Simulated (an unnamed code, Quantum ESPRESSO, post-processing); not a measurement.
# Zr2CF2 MXene, 1 layer in a field-effect set-up, part 6 of 8

How rigid are the bands of Zr2CF2 MXene, 1 layer under field-effect doping?

Quantum ESPRESSO 7.5; plane-wave DFT, LDA, GBRV ultrasoft pseudopotentials; geometry by the unnamed code with PAW datasets.

So far. Step 8 (Valence density): The density integrates to 42.019 electrons, as the 42.02 of the input ask. Step 14 (Bands along a path: charge -0.0562 e against a gate): By band count these two levels touch or overlap: there is no gap, and they are no band edges.

### Step 16. Ground state: charge -0.1124 e against a gate

File g3.in:

```
&control
  prefix = 'g3'
  outdir = './out'
  pseudo_dir = './pseudo'
  calculation = 'scf'
  tprnfor = .true.
  tefield = .true.
  dipfield = .true.
  gate = .true.
/
&system
  ibrav = 0
  nat = 5
  ntyp = 3
  ecutwfc = 40
  ecutrho = 200
  occupations = 'smearing'
  smearing = 'fd'
  degauss = 0.004
  edir = 3
  emaxpos = 0.206122
  eopreg = 0.01
  eamp = 0.0
  zgate = 0.218122
  block = .true.
  block_1 = 0.142907
  block_2 = 0.293336
  block_height = 2.0
  tot_charge = -0.1124
  nbnd = 27
/
&electrons
  conv_thr = 1e-07
  mixing_beta = 0.4
  electron_maxstep = 120
  mixing_mode = 'local-TF'
  startingpot = 'file'
/
ATOMIC_SPECIES
  F   18.9984  f_lda_v1.4.uspp.F.UPF
  Zr  91.2240  zr_lda_v1.uspp.F.UPF
  C   12.0110  c_lda_v1.2.uspp.F.UPF
CELL_PARAMETERS angstrom
  3.30349860062807 0.00000000000000 0.00000000000000
  -1.65174930031404 2.86091370951025 0.00000000000000
  0.00000000000000 0.00000000000000 26.59068240360000
ATOMIC_POSITIONS crystal
  F   0.333333333333 0.666666666667 0.403620283929
  Zr  0.666666666667 0.333333333333 0.453705234510
  C   0.000000000000 -0.000000000000 0.500000000222
  Zr  0.333333333333 0.666666666667 0.546294765250
  F   0.666666666667 0.333333333333 0.596379716089
K_POINTS automatic
  12 12 1 0 0 0
```

On the command line:

```bash
$ cp -r out/g2.save out/g3.save
$ OMP_NUM_THREADS=1 mpirun -n 4 pw.x -nk 4 -in g3.in > g3.out
```

Output:

```text
[banner, memory and clock lines left out]
Program PWSCF v.7.5 starts
[...]
Message from routine setup:
[...]
number of electrons       =        42.11
     number of Kohn-Sham states=           27
     kinetic-energy cutoff     =      40.0000  Ry
     charge density cutoff     =     200.0000  Ry
[...]
number of k points=    19  Fermi-Dirac smearing, width (Ry)=  0.0040
[...]
Dense  grid:    80801 G-vectors     FFT dimensions: (  30,  30, 240)
[...]
The initial density is read from file :
[...]
negative rho (up, down):  1.204E-01 0.000E+00
[...]
Starting wfcs are   38 randomized atomic wfcs
[...]
negative rho (up, down):  1.282E-01 0.000E+00
[...]
estimated scf accuracy    <       0.77681588 Ry
[...]
negative rho (up, down):  1.377E-01 0.000E+00
[...]
estimated scf accuracy    <       0.27900331 Ry
[...]
negative rho (up, down):  1.311E-01 0.000E+00
[...]
estimated scf accuracy    <       0.00621182 Ry
[...]
negative rho (up, down):  1.289E-01 0.000E+00
[...]
estimated scf accuracy    <       0.00558239 Ry
[...]
negative rho (up, down):  1.263E-01 0.000E+00
[...]
estimated scf accuracy    <       0.00313524 Ry
[...]
negative rho (up, down):  1.239E-01 0.000E+00
[...]
estimated scf accuracy    <       0.00042967 Ry
[...]
negative rho (up, down):  1.233E-01 0.000E+00
[...]
estimated scf accuracy    <       0.00028129 Ry
[...]
negative rho (up, down):  1.217E-01 0.000E+00
[...]
estimated scf accuracy    <       0.00003785 Ry
[...]
negative rho (up, down):  1.210E-01 0.000E+00
[...]
estimated scf accuracy    <       0.00002275 Ry
[...]
negative rho (up, down):  1.208E-01 0.000E+00
[...]
estimated scf accuracy    <       0.00001270 Ry
[...]
negative rho (up, down):  1.206E-01 0.000E+00
[...]
estimated scf accuracy    <       0.00000931 Ry
[...]
negative rho (up, down):  1.203E-01 0.000E+00
[...]
estimated scf accuracy    <       0.00000381 Ry
[...]
negative rho (up, down):  1.203E-01 0.000E+00
[...]
estimated scf accuracy    <       0.00000173 Ry
[...]
negative rho (up, down):  1.202E-01 0.000E+00
[...]
estimated scf accuracy    <       0.00000144 Ry
[...]
negative rho (up, down):  1.201E-01 0.000E+00
[...]
estimated scf accuracy    <       0.00000030 Ry
[...]
negative rho (up, down):  1.201E-01 0.000E+00
[...]
Total length         49.7466 bohr
[...]
estimated scf accuracy    <       0.00000021 Ry
[...]
negative rho (up, down):  1.201E-01 0.000E+00
[...]
Computed dipole along edir(3) :
[...]
Dipole               -1.0105 Ry au,         -2.5683 Debye
        Dipole field         -0.0075 Ry au,
        Potential amp.        0.7449 Ry
        Total length         49.7466 bohr
[...]
the Fermi energy is     1.2336 ev
!    total energy              =    -322.45211485 Ry
     estimated scf accuracy    <       0.00000003 Ry
     smearing contrib. (-TS)   =      -0.00086461 Ry
     internal energy E=F+TS    =    -322.45125024 Ry
[...]
one-electron contribution =   -3293.75592657 Ry
     hartree contribution      =    1654.79992135 Ry
     xc contribution           =     -57.53245883 Ry
     ewald contribution        =    1391.48733076 Ry
     electric field correction =       0.00756545 Ry
     gate field correction     =     -17.45768240 Ry
     convergence has been achieved in  17 iterations
     negative rho (up, down):  1.201E-01 0.000E+00
[...]
Total force =     0.045422     Total SCF correction =     0.000567
[...]
```

Hardware: 4 MPI ranks of Arm Neoverse V2, shared host.

This step gave:

- Fermi energy: 1.234 eV

### Step 17. Valence density

File g3.rho.in:

```
&inputpp
  prefix = 'g3'
  outdir = './out'
  filplot = 'g3.rho.dat'
  plot_num = 0
/
```

On the command line:

```bash
$ OMP_NUM_THREADS=1 mpirun -n 4 pp.x -in g3.rho.in > g3.rho.out
```

Read from the output:

```
electrons by integration : 42.11 e
```

### Step 18. Potential by pp.x

File g3.pot.in:

```
&inputpp
  prefix = 'g3'
  outdir = './out'
  filplot = 'g3.pot.dat'
  plot_num = 11
/
```

On the command line:

```bash
$ OMP_NUM_THREADS=1 mpirun -n 4 pp.x -in g3.pot.in > g3.pot.out
```

Each curve counts from the Fermi level of its own run.

The runs together. Table of potential energy by z:

| z (Å) | 2.0×10¹³ electrons per cm² (eV) | 5.9×10¹³ electrons per cm² (eV) | 1.19×10¹⁴ electrons per cm² (eV) |
| --- | --- | --- | --- |
| 0 | 4.37 | 4.37 | 4.35 |
| 1 | 4.37 | 4.37 | 4.35 |
| 2 | 4.37 | 4.37 | 4.35 |
| 3 | 4.37 | 4.37 | 4.35 |
| 4 | 24.5 | 24.5 | 24.5 |
| 5 | 31.6 | 31.6 | 31.6 |
| 6 | 29.9 | 26.6 | 21.8 |
| 7 | 30.3 | 27.7 | 23.9 |
| 8 | 3.42 | 1.55 | -1.16 |
| 9 | 3.76 | 2.60 | 0.944 |
| 10 | 2.93 | 2.39 | 1.65 |
| 11 | -6.55 | -6.73 | -6.99 |
| 12 | -25.4 | -25.5 | -25.5 |
| 13 | -7.99 | -7.98 | -7.99 |
| 14 | -13.1 | -13.1 | -13.1 |
| 15 | -14.9 | -14.9 | -14.9 |
| 16 | -4.92 | -4.92 | -4.94 |
| 17 | 4.14 | 4.14 | 4.12 |
| 18 | 4.37 | 4.36 | 4.34 |
| 19 | 4.37 | 4.37 | 4.35 |
| 20 | 4.37 | 4.37 | 4.35 |
| 21 | 4.37 | 4.37 | 4.35 |
| 22 | 4.37 | 4.37 | 4.35 |
| 23 | 4.37 | 4.37 | 4.35 |
| 24 | 4.37 | 4.37 | 4.35 |
| 25 | 4.37 | 4.37 | 4.35 |
| 26 | 4.37 | 4.37 | 4.35 |

### Step 19. Band structure: charge -0.1124 e against a gate

File g3.bands.in:

```
&control
  prefix = 'g3.bands'
  outdir = './out'
  pseudo_dir = './pseudo'
  calculation = 'bands'
  tefield = .true.
  dipfield = .true.
  gate = .true.
/
&system
  ibrav = 0
  nat = 5
  ntyp = 3
  ecutwfc = 40
  ecutrho = 200
  occupations = 'smearing'
  smearing = 'fd'
  degauss = 0.004
  edir = 3
  emaxpos = 0.206122
  eopreg = 0.01
  eamp = 0.0
  zgate = 0.218122
  block = .true.
  block_1 = 0.142907
  block_2 = 0.293336
  block_height = 2.0
  tot_charge = -0.1124
  nbnd = 27
/
&electrons
  conv_thr = 1e-07
  mixing_beta = 0.4
  electron_maxstep = 120
  mixing_mode = 'local-TF'
/
ATOMIC_SPECIES
  F   18.9984  f_lda_v1.4.uspp.F.UPF
  Zr  91.2240  zr_lda_v1.uspp.F.UPF
  C   12.0110  c_lda_v1.2.uspp.F.UPF
CELL_PARAMETERS angstrom
  3.30349860062807 0.00000000000000 0.00000000000000
  -1.65174930031404 2.86091370951025 0.00000000000000
  0.00000000000000 0.00000000000000 26.59068240360000
ATOMIC_POSITIONS crystal
  F   0.333333333333 0.666666666667 0.403620283929
  Zr  0.666666666667 0.333333333333 0.453705234510
  C   0.000000000000 -0.000000000000 0.500000000222
  Zr  0.333333333333 0.666666666667 0.546294765250
  F   0.666666666667 0.333333333333 0.596379716089
K_POINTS crystal_b
4
  0.0000000000 0.0000000000 0.0000000000 14
  0.5000000000 0.0000000000 0.0000000000 14
  0.3333333333 0.3333333333 0.0000000000 14
  0.0000000000 0.0000000000 0.0000000000 1
```

On the command line:

```bash
$ cp -r out/g3.save out/g3.bands.save
$ cp out/g3.xml out/g3.bands.xml
$ OMP_NUM_THREADS=1 mpirun -n 4 pw.x -nk 4 -in g3.bands.in > g3.bands.out
```

Output:

```text
[banner, memory and clock lines left out]
Program PWSCF v.7.5 starts
[citation notice left out]

[...]
Message from routine setup:
[...]
bravais-lattice index     =            0
     lattice parameter (alat)  =       6.2427  a.u.
     unit-cell volume          =    1695.9185 (a.u.)^3
     number of atoms/cell      =            5
     number of atomic types    =            3
     number of electrons       =        42.11
     number of Kohn-Sham states=           27
     kinetic-energy cutoff     =      40.0000  Ry
     charge density cutoff     =     200.0000  Ry
     Exchange-correlation= SLA  PZ   NOGX NOGC
                           (   1   1   0   0   0   0   0)

[...]
PseudoPot. # 1 for F  read from file:
     ./pseudo/f_lda_v1.4.uspp.F.UPF
     Pseudo is Ultrasoft, Zval =  7.0
     Generated by new atomic code, or converted to UPF format
     Using radial grid of  799 points,  4 beta functions with:
                l(1) =   0
                l(2) =   0
                l(3) =   1
                l(4) =   1
     Q(r) pseudized with  8 coefficients,  rinner =    0.950   0.950   0.950

     PseudoPot. # 2 for Zr read from file:
     ./pseudo/zr_lda_v1.uspp.F.UPF
     Pseudo is Ultrasoft + core correction, Zval = 12.0
     Generated by new atomic code, or converted to UPF format
     Using radial grid of  887 points,  6 beta functions with:
                l(1) =   0
                l(2) =   0
                l(3) =   1
                l(4) =   1
                l(5) =   2
                l(6) =   2
     Q(r) pseudized with  6 coefficients,  rinner =    1.200   1.200   1.200
                                                       1.200   1.200

     PseudoPot. # 3 for C  read from file:
     ./pseudo/c_lda_v1.2.uspp.F.UPF
     Pseudo is Ultrasoft + core correction, Zval =  4.0
     Generated by new atomic code, or converted to UPF format
     Using radial grid of  721 points,  4 beta functions with:
                l(1) =   0
                l(2) =   0
                l(3) =   1
                l(4) =   1
     Q(r) pseudized with  8 coefficients,  rinner =    1.100   1.100   1.100

     atomic species   valence    mass     pseudopotential
     F                 7.00    18.99840     F ( 1.00)
     Zr               12.00    91.22400     Zr( 1.00)
     C                 4.00    12.01100     C ( 1.00)

      6 Sym. Ops. (no inversion) found

                                    s                        frac. trans.

      isym =  1     identity

 cryst.   s( 1) = (     1          0          0      )
                  (     0          1          0      )
                  (     0          0          1      )

 cart.    s( 1) = (  1.0000000 -0.0000000  0.0000000 )
                  (  0.0000000  1.0000000  0.0000000 )
                  (  0.0000000  0.0000000  1.0000000 )

      isym =  2     120 deg rotation - cryst. axis [0,0,1]

 cryst.   s( 2) = (     0          1          0      )
                  (    -1         -1          0      )
                  (     0          0          1      )

 cart.    s( 2) = ( -0.5000000 -0.8660254  0.0000000 )
                  (  0.8660254 -0.5000000  0.0000000 )
                  (  0.0000000  0.0000000  1.0000000 )

      isym =  3     120 deg rotation - cryst. axis [0,0,-1]

 cryst.   s( 3) = (    -1         -1          0      )
                  (     1          0          0      )
                  (     0          0          1      )

 cart.    s( 3) = ( -0.5000000  0.8660254  0.0000000 )
                  ( -0.8660254 -0.5000000  0.0000000 )
                  (  0.0000000  0.0000000  1.0000000 )

      isym =  4     inv. 180 deg rotation - cart. axis [1,0,0]

 cryst.   s( 4) = (    -1          0          0      )
                  (     1          1          0      )
                  (     0          0          1      )

 cart.    s( 4) = ( -1.0000000 -0.0000000  0.0000000 )
                  (  0.0000000  1.0000000  0.0000000 )
                  (  0.0000000  0.0000000  1.0000000 )

      isym =  5     inv. 180 deg rotation - cryst. axis [0,1,0]

 cryst.   s( 5) = (     1          1          0      )
                  (     0         -1          0      )
                  (     0          0          1      )

 cart.    s( 5) = (  0.5000000  0.8660254  0.0000000 )
                  (  0.8660254 -0.5000000  0.0000000 )
                  (  0.0000000  0.0000000  1.0000000 )

      isym =  6     inv. 180 deg rotation - cryst. axis [1,1,0]

 cryst.   s( 6) = (     0         -1          0      )
                  (    -1          0          0      )
                  (     0          0          1      )

 cart.    s( 6) = (  0.5000000 -0.8660254  0.0000000 )
                  ( -0.8660254 -0.5000000  0.0000000 )
                  (  0.0000000  0.0000000  1.0000000 )

[...]
number of k points=    43  Fermi-Dirac smearing, width (Ry)=  0.0040
[...]
Dense  grid:    80801 G-vectors     FFT dimensions: (  30,  30, 240)

     Smooth grid:    58067 G-vectors     FFT dimensions: (  25,  25, 216)

     Adding charged plate to compensate the charge of the system - add_gatefield
     see PRB 89, 245406 (2014), works only for 2D systems perpendicular to z
                                i.e. 3rd lattice vector is (0,0,c)

        prefactor of the potential in [Ha a.u.]:    -0.020925
               position of the gate within cell:     0.21812
         ion-gate + gate-gate contribution to the total energy:   -17.457682
                         gate-gate contribution:     0.019698

        Adding potential to prevent charge spilling into region of the gate
        Potential is linearly increased and decreased within the first/last eopreg of block_size
        block_size =  0.15043 in units of unit cell length
        block_height =  2.00000 in Ry

     The potential is recalculated from file :
     ./out/g3.bands.save/charge-density

     negative rho (up, down):  1.201E-01 0.000E+00

     Adding external electric field

     Computed dipole along edir(3) :
        Elec. dipole         -3.3147 Ry au,         -8.4251 Debye
        Ion. dipole          -3.3222 Ry au,         -8.4441 Debye
        Dipole               -1.0105 Ry au,         -2.5683 Debye
        Dipole field         -0.0075 Ry au,

        Potential amp.        0.7449 Ry
        Total length         49.7466 bohr

     Starting wfcs are   38 randomized atomic wfcs

     Band Structure Calculation
     Davidson diagonalization with overlap

     Computing kpt #:     1  of    11 on this pool

     Computing kpt #:     2  of    11 on this pool

     Computing kpt #:     3  of    11 on this pool

     Computing kpt #:     4  of    11 on this pool

     Computing kpt #:     5  of    11 on this pool

     Computing kpt #:     6  of    11 on this pool

     Computing kpt #:     7  of    11 on this pool

     Computing kpt #:     8  of    11 on this pool

     Computing kpt #:     9  of    11 on this pool

     Computing kpt #:    10  of    11 on this pool

     Computing kpt #:    11  of    11 on this pool

     ethr =  2.37E-10,  avg # of iterations = 60.6

     End of band structure calculation

          k = 0.0000 0.0000 0.0000 (  7289 PWs)   bands (ev):

   -48.1440 -48.0378 -26.9575 -26.3891 -25.9536 -25.9536 -25.8673 -25.8673
   -24.0990 -23.4354  -9.7121  -6.9099  -6.4253  -6.4253  -5.8989  -5.7211
    -5.7211  -3.1460  -1.8631  -1.8631   1.3328   1.3328   1.5260   1.7998
     3.1282   3.7064   3.7064

          k = 0.0357 0.0206 0.0000 (  7281 PWs)   bands (ev):

   -48.1427 -48.0371 -26.9522 -26.3935 -25.9587 -25.9569 -25.8821 -25.8681
   -24.0952 -23.4332  -9.7029  -6.9031  -6.4378  -6.4251  -5.9070  -5.7205
    -5.7123  -3.1303  -1.9012  -1.8656   1.2724   1.3599   1.5513   1.8194
     3.1526   3.6456   3.6851

[...]
```

Read from the output:

| Item | Value |
| --- | --- |
| valence top, on the run's zero | 1.518 eV |
| conduction bottom, on the run's zero | 0.9941 eV |

Band numbers count within the set of bands kept for display. Electronic bands along the path, in eV, zero at the Fermi level; # counts the bands kept:

| point | #6 | #7 | #8 | #9 | #10 | #11 | #12 | #13 |
| --- | --- | --- | --- | --- | --- | --- | --- | --- |
| Γ | -4.38 | -3.10 | -3.10 | 0.10 | 0.10 | 0.29 | 0.57 | 1.89 |
| halfway | -4.06 | -3.82 | -3.12 | -1.30 | 0.96 | 1.30 | 1.38 | 2.03 |
| M | -4.38 | -3.34 | -3.04 | -2.21 | 1.99 | 2.79 | 3.12 | 3.15 |
| halfway | -4.29 | -3.66 | -3.35 | -1.12 | 1.63 | 2.12 | 2.49 | 2.97 |
| K | -4.08 | -4.07 | -3.35 | 0.28 | 1.11 | 1.11 | 2.44 | 2.84 |
| halfway | -4.02 | -3.78 | -3.45 | -0.57 | -0.22 | 1.69 | 2.07 | 2.46 |
| Γ | -4.38 | -3.10 | -3.10 | 0.10 | 0.10 | 0.29 | 0.57 | 1.89 |

By band count these two levels touch or overlap: there is no gap, and they are no band edges.

### Step 20. Induced charge

The planar mean oscillates, so the rows of the table below give means over windows of 0.5 Å about each position, cut where the curve ends. Its maxima inside the range that stand out by 2 % of the span (Å: e/Å³): 10.08: 0.00646, 10.86: 0.00482, 11.97: 0.00317, 14.62: 1.7e-4. Its minima: 10.53: 0.00235, 11.30: 0.00156, 13.85: -4.5e-4.

Planar mean against z; means over each step:

| z (Å) | planar mean (e/Å³) |
| --- | --- |
| 7.0 | -5.1e-7 |
| 7.5 | 6.9e-6 |
| 8.0 | 9.0e-5 |
| 8.5 | 3.7e-4 |
| 9.0 | 0.00118 |
| 9.5 | 0.00316 |
| 10.0 | 0.00587 |
| 10.5 | 0.00364 |
| 11.0 | 0.00344 |
| 11.5 | 0.00194 |
| 12.0 | 0.00278 |
| 12.5 | 0.00111 |
| 13.0 | 5.6e-4 |
| 13.5 | -6.3e-5 |
| 14.0 | -3.4e-4 |
| 14.5 | 7.9e-5 |
| 15.0 | 5.4e-5 |
| 15.5 | -3.6e-5 |
| 16.0 | -5.0e-5 |
| 16.5 | 2.6e-6 |
| 17.0 | 6.4e-6 |
| 17.5 | 2.1e-6 |
| 18.0 | 5.0e-7 |

Table of running integral, electrons below z by z:

| z (Å) | running integral, electrons below z (e/Å²) |
| --- | --- |
| 7.5 | 1.4e-7 |
| 8.0 | 2.0e-5 |
| 8.5 | 1.3e-4 |
| 9.0 | 5.1e-4 |
| 9.5 | 0.00161 |
| 10.0 | 0.00412 |
| 10.5 | 0.00656 |
| 11.0 | 0.00844 |
| 11.5 | 0.00940 |
| 12.0 | 0.0107 |
| 12.5 | 0.0116 |
| 13.0 | 0.0120 |
| 13.5 | 0.0121 |
| 14.0 | 0.0119 |
| 14.5 | 0.0119 |
| 15.0 | 0.0119 |
| 15.5 | 0.0119 |
| 16.0 | 0.0119 |
| 16.5 | 0.0119 |
| 17.0 | 0.0119 |
| 17.5 | 0.0119 |
| 18.0 | 0.0119 |
| 18.5 | 0.0119 |
| 19.0 | 0.0119 |
| 19.5 | 0.0119 |
| 20.0 | 0.0119 |
| 20.5 | 0.0119 |
| 21.0 | 0.0119 |
| 21.5 | 0.0119 |
| 22.0 | 0.0119 |
| 22.5 | 0.0119 |
| 23.0 | 0.0119 |
| 23.5 | 0.0119 |
| 24.0 | 0.0119 |
| 24.5 | 0.0119 |
| 25.0 | 0.0119 |
| 25.5 | 0.0119 |
| 26.0 | 0.0119 |

(Continued in part 7 of 8.)

[Logs are printed without paths, hosts, clocks, repeated set-up lines and the standing remarks that a program may print on its own settings, such as how far it seeks lower states.]

[Hosts, paths, dates, database ids (printed as entryN), source tags and the programs' standing remarks are cut or masked in the printed files.]

[Maps of the electrostatic potential energy from the unnamed code leave out the sawtooth potential of an applied field or a dipole correction, so their vacuum need not be flat; planar profiles and work functions include it.]
